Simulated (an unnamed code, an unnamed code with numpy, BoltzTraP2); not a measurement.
## Sc2AsP (invented, CuAu-ordered zincblende type): Seebeck coefficient, 600 K against p-type doping, fitted and tested on a withheld row

System: Sc2AsP (invented, CuAu-ordered zincblende type), 1 P, 1 As and 2 Sc in the cell, space group P-4m2. Cell as run: a = 4.217, b = 4.217, c = 5.930 Å, angles 90.0, 90.0, 90.0°, 4 atoms. From the study “Sc2AsP (invented, CuAu-ordered zincblende type): band edges, effective masses and transport”.

Method: DFT PBEsol, scalar-relativistic, plane waves, PAW (unnamed code). Settings shared by all rows: cutoff 420 eV. At 300 K and 1e18 cm⁻³ the electrons give a Lorenz number of 2.30e-8 V²/K², against 1.86e-8 for one parabolic band: non-parabolic or further bands raise it, and so does an edge that the interpolation resolves poorly, so the value is rough. Semilocal functionals usually give gaps that are too small, and light masses that are too light along with them. Spin–orbit coupling is left out, which can shift and split bands of the heavier elements. The structure was built on a prototype and is not known to exist; its stability against other structures was not tested.

Boltzmann transport in rigid bands with a constant relaxation time, without phonon drag. Mean of the diagonal.

Computed values, one withheld:

```tsv
p-type doping (cm⁻³)	Seebeck coefficient, 600 K (μV/K)
1.000e17	?
1.000e18	868.3
3.000e18	773.6
1.000e19	669.9
3.000e19	575.3
1.000e20	471.8
3.000e20	377.7
1.000e21	275.8
```

**Question.** Fit the rows given and predict the Seebeck coefficient, 600 K at p-type doping = 1.000e17 cm⁻³.

**Law.** For a non-degenerate semiconductor the Seebeck coefficient moves by (k/e) ln 10 = 198 μV/K for each decade of carriers, a straight line in log10 n. Only rows with |S| over 200 μV/K (a picked bound, near the onset of degeneracy) and past any maximum of |S| are used. In symbols, S = c0 + c1 log10 n, with Seebeck coefficient, 600 K in μV/K.

**Fit.** Least squares on 7 rows: the means are 19.4901 for log10 n and 573.2 for the value; the sums about the means are Sxx = 7.00091 and Sxy = -1383.86. So c1 = Sxy/Sxx = -197.669 and c0 = 573.2 − c1 × 19.4901 = 4425.79.

```tsv
p-type doping (cm⁻³)	log10 n	computed	fit	computed − fit
1.000e18	18	868.3	867.75	0.55
3.000e18	18.477	773.6	773.46	0.14
1.000e19	19	669.9	670.08	-0.18
3.000e19	19.477	575.3	575.79	-0.49
1.000e20	20	471.8	472.41	-0.61
3.000e20	20.477	377.7	378.12	-0.42
1.000e21	21	275.8	274.74	1.06
```

The slope is -198 μV/K a decade, 100 % of the non-degenerate 198.

**Prediction.** At p-type doping = 1.000e17 cm⁻³, log10 n = 17, so the law predicts 1065.42 μV/K. The computed value is 1064.6 μV/K, 0.82 below the prediction (0.1 % of it). The row lies beyond the fitted rows, so this is an extrapolation. The miss is 1.4 times the rms residual of the fit, 0.57.

Wall times in the study that this comes from, which may hold more runs than are used here (unnamed code, PBEsol, Sc2AsP, 4 atoms, cutoff 420 eV), all on 2 threads of Intel Xeon 6975P-C (Granite Rapids), shared host:

| run | k-mesh | dense mesh | runs | wall time |
| --- | --- | --- | --- | --- |
| SCF | 4×4×4 | – | 1 | 1.6 s |
| cell relaxation | 4×4×4 | – | 1 | 11 s |
| cell relaxation | 6×6×6 | – | 2 | 6.2 to 14 s each |
| SCF, dense-mesh levels and bands, from a saved state | 6×6×6 | 14×14×10 | 1 | 13 s |
| SCF and states at listed k-points, from a saved state | 6×6×6 | – | 1 | 12 s |

[Launcher and loader lines and one remark on files are left out of these logs.]

[Logs are printed without paths, hosts, clocks, repeated set-up lines and the standing remarks that a program may print on its own settings, such as how far it seeks lower states.]

[Hosts, paths, dates, database ids (printed as entryN), source tags and the programs' standing remarks are cut or masked in the printed files.]
